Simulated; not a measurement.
Records of electronic-structure calculations.

## Relaxing random alloy of the zinc-blende GaAs-InAs line, x = 0.5 (64 atoms)

The cell holds 64 atoms: 16 Ga, 32 As and 16 In. Cell: a = 12.010 Å, b = 11.999 Å, c = 12.004 Å, α = 90.0°, β = 89.9°, γ = 90.3°. It derives from GaAs (zinc-blende GaAs-InAs) and InAs, repeated 2×2×2. zinc-blende GaAs-InAs: 64 atoms, 16 of 32 Ga sites given to In at random, cell and internal coordinates interpolated linearly between the end members (Vegard's rule), displaced by a Gaussian of 0.02 Å. Lattice constants are starting values near those of PBE; then relaxed.

| Quantity | Value |
| --- | --- |
| method | Kohn-Sham DFT, PBE, PAW (set soft_2), plane waves (and 3 further levels or steps) |
| program | unnamed code |
| settings of one run | cutoff 420 eV, 1×1×1 k-mesh, Fermi-Dirac occupations, smearing width 0.025 eV, threads 4, repeats 1×1×1, PAW set soft 2 |
| cost | 7 runs, 39 min in all on 4 threads of Intel Xeon Platinum 8259CL at 2.50GHz (Skylake/Cascade Lake), shared host (the runs of this entry) |
| notes | One k-point samples the zone, so gaps and level spacings can miss the band edges. 3 levels are partly filled by over 2 % (at Γ alone), and the list of levels jumps by 0.75 eV between +0.85 and +1.59 eV: the Fermi level sits among few, sparse states, as at a band edge, among defect levels or in a metal whose levels bunch into shells on a coarse mesh. The host structure and its lattice constant were typed by rule, without a check against the phase diagram. Only the Γ point is sampled in the main run, in a cell whose shortest periodic width is 12 Å, which is coarse for a cell with partly filled levels. |
| energy change in the relaxation | -46.91 meV/atom |
| r.m.s. displacement | 0.112 Å |
| largest displacement | 0.195 Å |
| free energy per atom | -4773.4914 eV/atom |
| density | 5.136 g/cm³ |
| pressure | 0.01321 GPa |
| r.m.s. force component | 0.00717 eV/Å |
| wall time of the 7 DFT runs | 39 min |

Relaxation lowers the energy by 46.9 meV/atom and moves atoms by 0.11 Å r.m.s.; the r.m.s. force component goes from 0.51 to 0.0072 eV/Å. Displacements are taken in the final cell, so they leave out its strain. By the final cutoffs no bond was broken or made. The cell grew by 1.6 % in volume.

[Hosts, paths, dates, database ids (printed as entryN), source tags and the programs' standing remarks are cut or masked in the printed files.]
